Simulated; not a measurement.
**AgCl(001) slab, 2 layers: the cell at rest**

Wanted: the relaxed cell of AgCl(001) slab, 2 layers.

Main program and level: unnamed code; DFT LDA, scalar-relativistic, plane waves, PAW; PAW set soft_1.

### 1. The starting structure

The cell holds 4 atoms: 2 Ag and 2 Cl. Cell: a = 3.924 Å, b = 3.924 Å, c = 15.775 Å, α = 90.0°, β = 90.0°, γ = 90.0°. Vacuum lies along c.

As a file:

```cif
data_structure
_symmetry_space_group_name_H-M 'P 1'
_symmetry_Int_Tables_number 1
_cell_length_a 3.9244
_cell_length_b 3.9244
_cell_length_c 15.7750
_cell_angle_alpha 90.000
_cell_angle_beta 90.000
_cell_angle_gamma 90.000
_cell_volume 242.95
loop_
_atom_site_label
_atom_site_type_symbol
_atom_site_fract_x
_atom_site_fract_y
_atom_site_fract_z
_atom_site_occupancy
Ag1 Ag 0.00000 0.00000 0.41204 1
Ag2 Ag 0.50000 0.50000 0.58796 1
Cl3 Cl 0.50000 0.50000 0.41204 1
Cl4 Cl 0.00000 0.00000 0.58796 1
```

### 2. A coarse first look

A quick single point on a coarse mesh tells whether the cell has a gap and how far it is from rest, which sets the k mesh and smearing that follow.

The program solves this slab on a cell height of its own, 29.4 Å, in place of the one typed.

Contents of input.yaml:

```yaml
crystal:
  lattice:
    - [2.775, 2.775, 0.0]
    - [-2.775, 2.775, 0.0]
    - [0.0, 0.0, 15.775]
  atoms:
    - { symbol: Ag, position: [0.0, 0.0, 0.412044] }
    - { symbol: Ag, position: [0.5, 0.5, 0.587956] }
    - { symbol: Cl, position: [0.5, 0.5, 0.412044] }
    - { symbol: Cl, position: [0.0, 0.0, 0.587956] }
  periodic: [true, true, false]
kpoints:
  mp_grid: { grid: [6, 6, 1] }
hamiltonian:
  xc: lda
  pseudopotentials: { kind: paw, paw: { folder: soft_1 }, xc_functional: pbe }
scf:
  occupations: { method: gaussian, width: 0.1 }
output:
  forces: true
  stress: true
  eigenvalues: true
```

Started as:

```bash
$ dft run input.yaml --threads 8 --pin off --max-ram 16384MiB --backend cpu --events-out ev --progress --plain --runs-dir out
```

Numbers of over 12 decimals in the logs are rounded to 6 here.

The log of the run:

```text
[...]
k-point 1: bands = [... 22 lower, -7.2942, -7.1428, -6.9877, -6.8295, -3.9398, -3.1420, -0.4805 (-0.4811°), -0.1071 (-0.1114°), ... 2 higher]
  k-point 2: bands = [... 22 lower, -6.9099, -6.5676, -6.1792, -6.0636, -2.4505, -2.1783, -0.2816 (-0.2816°), 0.0890 (0.0889°), ... 2 higher]
  k-point 9: bands = [... 22 lower, -7.7405, -7.7405, -7.3323, -7.3323, -3.2610, -3.2610, 2.0504, 2.0504, ... 2 higher]
  ° read free of the cell's end (the report's vacuum.weakly_bound_levels)
[key lines of the parts left out:]
SCF converged after 8 iterations
Free energy (F): -17005.063140 eV
Fermi energy:    -5.185364 eV
P = ½ c Tr σ = -5.2732 N/m
```

The job ended after 3.1 s (8 threads of Arm Neoverse V1, shared host; peak memory 1 GiB).

Numbers from this step:

| Property | Result |
| --- | --- |
| gap on the k-mesh | 0.9914 eV |
| direct gap on mesh | 2.492 eV |
| area per atom | 3.85 Å² |

The coarse mesh shows a gap of 0.99 eV.

### 3. Bringing the structure to rest

Harmonic phonons are second derivatives at a point where the forces vanish, and they are wanted at zero stress, so atoms and cell are relaxed first.

The program solves this slab on a cell height of its own, 29.4 Å, in place of the one typed.

input.yaml, as its differences from that of step 2:

```diff
@@ -17,3 +17,3 @@
 scf:
-  occupations: { method: gaussian, width: 0.1 }
+  occupations: { method: gaussian, width: 0.02 }
 output:
@@ -22 +22,10 @@
   eigenvalues: true
+  write_density: true
+  write_potential: true
+  elf: true
+  volumetric_format: npy
+relax:
+  adjacent_minimum: "off"
+  f_tol: 0.005
+  max_steps: 80
+  cell: { stress_2d_tol: 0.02 }
```

The log of the run:

```text
[...]
Crystal: 4 atoms, lattice volume = 452.027 Å³
Basis set: ecut = 420 eV, 8867 PW (Γ)
Bands: 32, of which v1, the nominal top of the filled ones, is band 26 counted from 1 (25 counted from 0)
Symmetry: 16 space group operations
[...]
k-points: 10 of 36
[...]
SCF iter  10: F=-17005.063141 eV  HF=-17005.063141 eV  |F-HF|=4.37e-11  |Δ(HF+E_count)|=   1.63e-9  Δρ=1.39e-7  dr2=6.17e-11  ethr=3.19e-12  ⟨swp⟩=8.5  Hψ=2249  notcnv=0
SCF 1 converged in 10 iterations: F = -17005.063141 eV  dr2 = 6.17e-11
[...]
relax step   1: F+E_penalty+E_count = -17005.06314051 eV  Δ(F+E_penalty+E_count) = +0.000e0 eV  max|allowed force component| = 4.690e-1 eV/Å  Δτ_max = 0.0000 Å  P = -5.273 N/m  Ω = 452.027 Å³  fix = [c, alpha, beta]  reactions: c +0.000 N/m  (10 SCF iters, dr2 threshold 1.00e-7 eV, accepted)
Crystal: 4 atoms, lattice volume = 416.944 Å³
Basis set: ecut = 420 eV, 8091 PW (Γ)
[...]
SCF iter   7: F=-17005.443952 eV  HF=-17005.443952 eV  |F-HF|=5.80e-8  |Δ(HF+E_count)|=   1.56e-7  Δρ=4.15e-6  dr2=7.15e-8  ethr=5.94e-10  ⟨swp⟩=11.9  Hψ=2996  notcnv=0
SCF 2 converged in 7 iterations: F = -17005.443952 eV  dr2 = 7.15e-8
relax step   2: F+E_penalty+E_count = -17005.44395213 eV  Δ(F+E_penalty+E_count) = -3.808e-1 eV  max|allowed force component| = 1.517e-1 eV/Å  Δτ_max = 0.1948 Å  P = -2.193 N/m  Ω = 416.944 Å³  energy of the carried Pulay correction = +1.254e-3 eV  fix = [c, alpha, beta]  reactions: c +0.000 N/m  (7 SCF iters, dr2 threshold 4.00e-7 eV, accepted)
Crystal: 4 atoms, lattice volume = 393.788 Å³
Basis set: ecut = 420 eV, 7699 PW (Γ)
[...]
SCF iter   7: F=-17005.522541 eV  HF=-17005.522541 eV  |F-HF|=2.20e-8  |Δ(HF+E_count)|=   9.37e-8  Δρ=3.35e-6  dr2=4.64e-8  ethr=6.54e-10  ⟨swp⟩=11.5  Hψ=2977  notcnv=0
SCF 3 converged in 7 iterations: F = -17005.522541 eV  dr2 = 4.64e-8
relax step   3: F+E_penalty+E_count = -17005.52254074 eV  Δ(F+E_penalty+E_count) = -7.859e-2 eV  max|allowed force component| = 1.010e-1 eV/Å  Δτ_max = 0.0932 Å  P = -0.040 N/m  Ω = 393.788 Å³  energy of the carried Pulay correction = +2.139e-3 eV  fix = [c, alpha, beta]  reactions: c +0.000 N/m  (7 SCF iters, dr2 threshold 4.00e-7 eV, accepted)
[... from here on, the SCF cycles and remarks between the steps are left out ...]
relax step   4: F+E_penalty+E_count = -17005.52820066 eV  Δ(F+E_penalty+E_count) = -5.660e-3 eV  max|allowed force component| = 4.110e-2 eV/Å  Δτ_max = 0.0546 Å  P = +0.033 N/m  Ω = 389.724 Å³  energy of the carried Pulay correction = +2.300e-3 eV  fix = [c, alpha, beta]  reactions: c +0.000 N/m  (6 SCF iters, dr2 threshold 4.00e-7 eV, accepted)
relax step   5: F+E_penalty+E_count = -17005.52945864 eV  Δ(F+E_penalty+E_count) = -1.258e-3 eV  max|allowed force component| = 4.098e-2 eV/Å  Δτ_max = 0.0168 Å  P = +0.017 N/m  Ω = 389.022 Å³  energy of the carried Pulay correction = +2.327e-3 eV  fix = [c, alpha, beta]  reactions: c +0.000 N/m  (6 SCF iters, dr2 threshold 1.06e-7 eV, accepted)
relax step   6: F+E_penalty+E_count = -17005.55403332 eV  Δ(F+E_penalty+E_count) = -2.457e-2 eV  max|allowed force component| = 6.666e-2 eV/Å  Δτ_max = 0.1949 Å  P = -0.479 N/m  Ω = 380.177 Å³  energy of the carried Pulay correction = +2.683e-3 eV  fix = [c, alpha, beta]  reactions: c +0.000 N/m  (8 SCF iters, dr2 threshold 1.05e-7 eV, accepted)
relax step   7: F+E_penalty+E_count = -17005.56330666 eV  Δ(F+E_penalty+E_count) = -9.273e-3 eV  max|allowed force component| = 8.758e-2 eV/Å  Δτ_max = 0.0284 Å  P = -0.357 N/m  Ω = 375.948 Å³  energy of the carried Pulay correction = +2.855e-3 eV  fix = [c, alpha, beta]  reactions: c +0.000 N/m  (5 SCF iters, dr2 threshold 3.52e-7 eV, accepted)
relax step   8: F+E_penalty+E_count = -17005.57451265 eV  Δ(F+E_penalty+E_count) = -1.121e-2 eV  max|allowed force component| = 1.755e-1 eV/Å  Δτ_max = 0.1938 Å  P = -0.855 N/m  Ω = 365.278 Å³  energy of the carried Pulay correction = +3.298e-3 eV  fix = [c, alpha, beta]  reactions: c +0.000 N/m  (8 SCF iters, dr2 threshold 4.00e-7 eV, accepted)
relax step   9: F+E_penalty+E_count = -17005.58593649 eV  Δ(F+E_penalty+E_count) = -1.142e-2 eV  max|allowed force component| = 9.468e-2 eV/Å  Δτ_max = 0.1105 Å  P = +0.154 N/m  Ω = 364.937 Å³  energy of the carried Pulay correction = +3.312e-3 eV  fix = [c, alpha, beta]  reactions: c +0.000 N/m  (6 SCF iters, dr2 threshold 4.00e-7 eV, accepted)
relax step  10: F+E_penalty+E_count = -17005.59193566 eV  Δ(F+E_penalty+E_count) = -5.999e-3 eV  max|allowed force component| = 6.848e-2 eV/Å  Δτ_max = 0.0584 Å  P = -0.179 N/m  Ω = 360.079 Å³  energy of the carried Pulay correction = +3.518e-3 eV  fix = [c, alpha, beta]  reactions: c +0.000 N/m  (6 SCF iters, dr2 threshold 4.00e-7 eV, accepted)
relax step  11: F+E_penalty+E_count = -17005.59294284 eV  Δ(F+E_penalty+E_count) = -1.007e-3 eV  max|allowed force component| = 3.798e-3 eV/Å  Δτ_max = 0.0111 Å  P = +0.036 N/m  Ω = 359.977 Å³  energy of the carried Pulay correction = +3.523e-3 eV  fix = [c, alpha, beta]  reactions: c +0.000 N/m  (4 SCF iters, dr2 threshold 2.93e-7 eV, accepted)
relax step  12: F+E_penalty+E_count = -17005.59294091 eV  Δ(F+E_penalty+E_count) = +1.926e-6 eV  max|allowed force component| = 1.760e-5 eV/Å  Δτ_max = 0.0005 Å  P = +0.001 N/m  Ω = 360.265 Å³  energy of the carried Pulay correction = +3.510e-3 eV  fix = [c, alpha, beta]  reactions: c +0.000 N/m  (4 SCF iters, dr2 threshold 1.96e-9 eV, accepted)
[...]
SCF iter   8: F=-17005.590504 eV  HF=-17005.590504 eV  |F-HF|=6.55e-11  |Δ(HF+E_count)|=  4.73e-11  Δρ=1.60e-8  dr2=1.17e-12  ethr=1.00e-12  ⟨swp⟩=11.9  Hψ=2211  notcnv=0
SCF 13 converged in 8 iterations: F = -17005.590504 eV  dr2 = 1.17e-12
[...]
relax step  13: F+E_penalty+E_count = -17005.59050407 eV  Δ(F+E_penalty+E_count) = +2.437e-3 eV  max|allowed force component| = 6.571e-4 eV/Å  Δτ_max = 0.0000 Å  P = -0.010 N/m  Ω = 360.265 Å³  fix = [c, alpha, beta]  reactions: c +0.000 N/m  stress off target by 1.02e-2 N/m on what of the cell is left free  SCF on the basis re-selected at this cell (its energy is not comparable with the rows above)  (8 SCF iters)
basis re-selected at this cell: Δ(F+E_penalty+E_count) = +2.437e-3 eV, ΔP = -0.011 N/m vs the last step (what re-selecting the basis moved, of the pressure what is left beyond the Pulay correction that the steps carried, after the strain that the cell walked since its last selection, with what the two solves' SCF thresholds leave and, on support functions, any second-order correction that the steps lacked; it is no measure of the basis error at this ecutwfc). The dense FFT grid was sized anew with the basis: this SCF ran on 24×24×200 points, the steps before it on 27×27×200, so part of this shift can come from that change (see relax.cell in the input reference). [rest of the remark cut]
WARN: The output density's exchange-correlation potential varies sharply where the density is thin. Do not read a vacuum level from v_tot or v_xc, or from such a field of the output density. On a cell that repeats whose density bears no net charge and no dipole along the vacuum's axis use v_es (v_loc + v_h of the components); under efield.dipole_correction with no amplitude use v_es + v_field, which holds any externa [...]
SCF converged after 8 iterations
Free energy (F): -17005.590504 eV
[...]
Internal energy: -17005.590504 eV  (E = F + TS)
E sigma→0 (E₀):  -17005.590504 eV
Fermi energy:    -6.155290 eV
[...]
--- Forces (eV/Å), atoms counted from 1 ---
  atom   1  Ag    -0.00000000     0.00000000     0.00036789
  atom   2  Ag    -0.00000000    -0.00000000    -0.00036789
  atom   3  Cl    -0.00000000    -0.00000000    -0.00065711
  atom   4  Cl     0.00000000     0.00000000     0.00065711
  max |Σ_I F_I| component: 1.08e-19 eV/Å
--- 2D stress c σ (N/m, compression-positive) ---
       -0.010230       0.000000       0.000000
       -0.000000      -0.010230      -0.000000
        0.000000       0.000000       0.000000
  P = ½ c Tr σ = -0.0102 N/m
--- Band table (eV; the first three rows and the last of 10) ---
  k-point 0: bands = [... 22 lower, -8.5968, -7.1987, -7.0928, -7.0928, -5.4453, -3.1169, -0.5651 (-0.5656°), -0.3183 (-0.3275°), ... 2 higher]
  k-point 1: bands = [... 22 lower, -7.7013, -7.5942, -7.3051, -7.1674, -4.9231, -2.1276, -0.2004 (-0.2028°), -0.1155 (-0.1185°), ... 2 higher]
  k-point 2: bands = [... 22 lower, -8.5658, -7.6910, -7.1642, -6.9046, -4.0262, -1.3898, -0.3574 (-0.3573°), 0.6363 (0.6354°), ... 2 higher]
  k-point 9: bands = [... 22 lower, -7.2262, -7.2262, -7.1474, -7.1474, -3.4577, -3.4577, -1.1713, -1.1713, ... 2 higher]
  ° read free of the cell's end (the report's vacuum.weakly_bound_levels)
--- Relaxed structure (12 steps of the walk, 12 accepted, 1 SCFs on fresh bases) ---
  F+E_penalty+E_count = -17005.59050407 eV   max|allowed force component| = 6.571e-4 eV/Å   (the final SCF, on the basis selected at the relaxed cell)
  cell:  # Å, volume = 360.2649 Å³
    - [2.477375, 2.477375, 0.0]
    - [-2.477375, 2.477375, 0.0]
    - [0.0, 0.0, 29.3500236]
  atoms:
    - { symbol: Ag, position: [0, 0, 0.242513] }
    - { symbol: Ag, position: [0.500000, 0.500000, 0.294965] }
    - { symbol: Cl, position: [0.500000, 0.500000, 0.206228] }
    - { symbol: Cl, position: [0, 0, 0.331251] }
```

Run time: 25 s. Hardware: 8 threads; peak memory 1 GiB.

Step by step:

| step | energy less that of the first step (eV) | largest force component (eV/Å) | volume (Å³) |
| --- | --- | --- | --- |
| 1 | 0.0000 | 0.4690 | 452.03 |
| 2 | -0.3808 | 0.1517 | 416.94 |
| 3 | -0.4594 | 0.1010 | 393.79 |
| 4 | -0.4651 | 0.0411 | 389.72 |
| 5 | -0.4663 | 0.0410 | 389.02 |
| 6 | -0.4909 | 0.0667 | 380.18 |
| 7 | -0.5002 | 0.0876 | 375.95 |
| 8 | -0.5114 | 0.1755 | 365.28 |
| 9 | -0.5228 | 0.0947 | 364.94 |
| 10 | -0.5288 | 0.0685 | 360.08 |
| 11 | -0.5298 | 0.0038 | 359.98 |
| 12 | -0.5298 | 0.0000 | 360.26 |
| 13* | -0.5274 | 0.0007 | 360.26 |

Relaxation steps marked * repeat the geometry before them on a plane-wave basis chosen anew for their cell, so energy and pressure can jump there.

Forces are held to the 16 operations that the run works with; a distortion that breaks them can't arise in this run.

| cell as run | before | after | change |
| --- | --- | --- | --- |
| a (Å) | 3.924 | 3.504 | -10.7 % |
| b (Å) | 3.924 | 3.504 | -10.7 % |

The atoms that moved most (Å, along periodic axes as changes of fractional coordinates times the final cell, across vacuum about the mean position):

| atom | dx | dy | dz | length |
| --- | --- | --- | --- | --- |
| Ag1 | 0.000 | 0.000 | 0.618 | 0.618 |
| Ag2 | 0.000 | 0.000 | -0.618 | 0.618 |
| Cl3 | 0.000 | 0.000 | -0.447 | 0.447 |
| Cl4 | 0.000 | 0.000 | 0.447 | 0.447 |

The relaxed structure:

```cif
data_structure
_symmetry_space_group_name_H-M 'P 1'
_symmetry_Int_Tables_number 1
_cell_length_a 3.5035
_cell_length_b 3.5035
_cell_length_c 29.3500
_cell_angle_alpha 90.000
_cell_angle_beta 90.000
_cell_angle_gamma 90.000
_cell_volume 360.26
loop_
_atom_site_label
_atom_site_type_symbol
_atom_site_fract_x
_atom_site_fract_y
_atom_site_fract_z
_atom_site_occupancy
Ag1 Ag 0.00000 0.00000 0.24251 1
Ag2 Ag 0.50000 0.50000 0.29496 1
Cl3 Cl 0.50000 0.50000 0.20623 1
Cl4 Cl 0.00000 0.00000 0.33125 1
```

Numbers from this step:

* gap on the k-mesh: 1.420 eV
* direct gap on mesh: 1.647 eV
* area per atom: 3.069 Å²

Electrostatic potential energy in the ac plane at fractional y = 0.000, with atoms of Ag and Cl within 0.2 Å of it. With pseudopotentials it is smooth inside the atoms' cores, unlike the true potential.

Ten even steps from '0' (-25 eV) to '9' (0 eV), each cell a mean:
```
99999999999999
99999999999999
99999999999999
99999999999999
99999999999999
99999999999999
99999999999999
99999999999999
99999999999999
99999999999999
99999999999999
99999999999999
99999999999999
99999999999999
99999999999999
00158999997410
01258899987421
11247888886311
10026889885100
89999999999999
99999999999999
99999999999999
99999999999999
99999999999999
```
Columns run along a (3.5 Å; values clipped at the 3rd and 97th percentile), rows up along c (29.4 Å). Atoms in or near the plane, at fractional coordinates: Ag at (0.00, 0.24), Cl at (0.00, 0.33).

Valence density in the ac plane at fractional y = 0.000, with atoms of Ag and Cl within 0.2 Å of it. It is the smooth field of the valence electrons, not physical close to the nuclei.

Values in e/Å³, 24 rows by 14 columns, each cell a mean:
```
 0  0  0  0  0  0  0  0  0  0  0  0  0  0
 0  0  0  0  0  0  0  0  0  0  0  0  0  0
 0  0  0  0  0  0  0  0  0  0  0  0  0  0
 0  0  0  0  0  0  0  0  0  0  0  0  0  0
 0  0  0  0  0  0  0  0  0  0  0  0  0  0
 0  0  0  0  0  0  0  0  0  0  0  0  0  0
 0  0  0  0  0  0  0  0  0  0  0  0  0  0
 0  0  0  0  0  0  0  0  0  0  0  0  0  0
 0  0  0  0  0  0  0  0  0  0  0  0  0  0
 0  0  0  0  0  0  0  0  0  0  0  0  0  0
 0  0  0  0  0  0  0  0  0  0  0  0  0  0
 0  0  0  0  0  0  0  0  0  0  0  0  0  0
 0  0  0  0  0  0  0  0  0  0  0  0  0  0
 0  0  0  0  0  0  0  0  0  0  0  0  0  0
 0  0  0  0  0  0  0  0  0  0  0  0  0  0
 1  1  1  1  0  0  0  0  0  0  0  1  1  1
 1  1  1  1  0  0  0  0  0  0  0  1  1  1
 6  5  2  1  0  0  0  0  0  0  0  1  3  5
10  8  4  1  0  0  0  0  0  0  0  2  5  8
 0  0  0  0  0  0  0  0  0  0  0  0  0  0
 0  0  0  0  0  0  0  0  0  0  0  0  0  0
 0  0  0  0  0  0  0  0  0  0  0  0  0  0
 0  0  0  0  0  0  0  0  0  0  0  0  0  0
 0  0  0  0  0  0  0  0  0  0  0  0  0  0
```
Columns run along a (3.5 Å), rows up along c (29.4 Å). Atoms in or near the plane, at fractional coordinates: Ag at (0.00, 0.24), Cl at (0.00, 0.33).

ELF in the ac plane at fractional y = 0.000, with atoms of Ag and Cl within 0.2 Å of it. It is the smooth field of the valence electrons, not physical close to the nuclei.

Values, 24 rows by 14 columns, each cell a mean:
```
0.00 0.00 0.00 0.00 0.00 0.00 0.00 0.00 0.00 0.00 0.00 0.00 0.00 0.00
0.00 0.00 0.00 0.00 0.00 0.00 0.00 0.00 0.00 0.00 0.00 0.00 0.00 0.00
0.00 0.00 0.00 0.00 0.00 0.00 0.00 0.00 0.00 0.00 0.00 0.00 0.00 0.00
0.00 0.00 0.00 0.00 0.00 0.00 0.00 0.00 0.00 0.00 0.00 0.00 0.00 0.00
0.00 0.00 0.00 0.00 0.00 0.00 0.00 0.00 0.00 0.00 0.00 0.00 0.00 0.00
0.00 0.00 0.00 0.00 0.00 0.00 0.00 0.00 0.00 0.00 0.00 0.00 0.00 0.00
0.00 0.00 0.00 0.00 0.00 0.00 0.00 0.00 0.00 0.00 0.00 0.00 0.00 0.00
0.00 0.00 0.00 0.00 0.00 0.00 0.00 0.00 0.00 0.00 0.00 0.00 0.00 0.00
0.00 0.00 0.00 0.00 0.00 0.00 0.00 0.00 0.00 0.00 0.00 0.00 0.00 0.00
0.00 0.00 0.00 0.00 0.00 0.00 0.00 0.00 0.00 0.00 0.00 0.00 0.00 0.00
0.00 0.00 0.00 0.00 0.00 0.00 0.00 0.00 0.00 0.00 0.00 0.00 0.00 0.00
0.00 0.00 0.00 0.00 0.00 0.00 0.00 0.00 0.00 0.00 0.00 0.00 0.00 0.00
0.00 0.00 0.00 0.00 0.00 0.00 0.00 0.00 0.00 0.00 0.00 0.00 0.00 0.00
0.01 0.01 0.01 0.00 0.00 0.00 0.00 0.00 0.00 0.00 0.00 0.01 0.01 0.01
0.36 0.34 0.30 0.23 0.13 0.05 0.01 0.00 0.01 0.06 0.15 0.25 0.31 0.35
0.68 0.76 0.83 0.81 0.67 0.37 0.10 0.04 0.14 0.44 0.72 0.82 0.82 0.74
0.57 0.64 0.69 0.64 0.47 0.25 0.10 0.06 0.12 0.29 0.53 0.66 0.69 0.62
0.42 0.38 0.32 0.25 0.17 0.12 0.09 0.07 0.09 0.13 0.19 0.27 0.33 0.39
0.57 0.50 0.40 0.29 0.17 0.10 0.07 0.06 0.07 0.11 0.19 0.32 0.42 0.52
0.09 0.08 0.06 0.04 0.03 0.03 0.03 0.03 0.03 0.03 0.04 0.05 0.07 0.09
0.00 0.00 0.00 0.00 0.00 0.00 0.00 0.00 0.00 0.00 0.00 0.00 0.00 0.00
0.00 0.00 0.00 0.00 0.00 0.00 0.00 0.00 0.00 0.00 0.00 0.00 0.00 0.00
0.00 0.00 0.00 0.00 0.00 0.00 0.00 0.00 0.00 0.00 0.00 0.00 0.00 0.00
0.00 0.00 0.00 0.00 0.00 0.00 0.00 0.00 0.00 0.00 0.00 0.00 0.00 0.00
```
Columns run along a (3.5 Å), rows up along c (29.4 Å). Atoms in or near the plane, at fractional coordinates: Ag at (0.00, 0.24), Cl at (0.00, 0.33).

(Part 1 of 2 ends here.)

[Logs are printed without paths, hosts, clocks, repeated set-up lines and the standing remarks that a program may print on its own settings, such as how far it seeks lower states.]

[Hosts, paths, dates, database ids (printed as entryN), source tags and the programs' standing remarks are cut or masked in the printed files.]
